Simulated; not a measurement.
Records of electronic-structure calculations.

**TiSeS monolayer, Janus: from the cell to its phonons**

The cell holds 3 atoms: 1 Ti, 1 S and 1 Se. Cell: a = 3.372 Å, b = 3.372 Å, c = 30.000 Å, α = 90.0°, β = 90.0°, γ = 120.0°. It derives from TiSeS. Vacuum lies along c.

- method: DFT LDA, scalar-relativistic, plane waves, PAW; PAW set soft_1
- program: unnamed code
- settings of one run: cutoff 420 eV, 18×18×1 k-mesh, 6×6×1 q-mesh, Methfessel-Paxton occupations, smearing width 0.2 eV, PAW set soft 1
- cost: 5 runs, 33 min in all on 4 threads of Arm Neoverse V1, shared host (the runs of this entry)
- notes: Values taken over the cell’s volume include its vacuum. The program’s warnings: eigensolver not converged and vibrations at or below zero. With no gap, or one that is small against the smearing, the frequencies hang on the k mesh and the smearing, most of all near Kohn anomalies. In a sheet or slab the interpolated bending branch near Γ is rough, since the rotational sum rule isn’t imposed. A semilocal functional can close a gap that the real compound would have, so the metallic treatment may be an artefact of the level. The PAW files were made for PBE and serve the other functionals too. A phonon run warned that its eigensolver left some bands unconverged in a pass. The starting cell was built on a prototype and not taken from a measurement. These are harmonic frequencies at zero temperature: anharmonic shifts, linewidths and thermal expansion are left out.
- space group after relaxation (within 0.01 Å): P3m1
- area per atom: 3.28 Å²
- electronic character: no gap on this mesh
- highest optical mode at the zone centre (no LO-TO term): 377 cm⁻¹
- lowest optical zone-centre mode: 138 cm⁻¹
- lowest mode on the q mesh (acoustic modes at Γ apart): -37.3 cm⁻¹
- highest frequency on the path or at a solved wavevector: 378 cm⁻¹
- imaginary modes on the 6×6×1 q mesh: yes

Modes are clearly imaginary (beyond 10i cm⁻¹) at 1 of the 7 irreducible wavevectors, most at q = (0, -0.5, 0) (37.3i cm⁻¹), so this structure is not a minimum of the energy. The optical modes at Γ span 138 to 377 cm⁻¹.

[Hosts, paths, dates, database ids (printed as entryN), source tags and the programs' standing remarks are cut or masked in the printed files.]
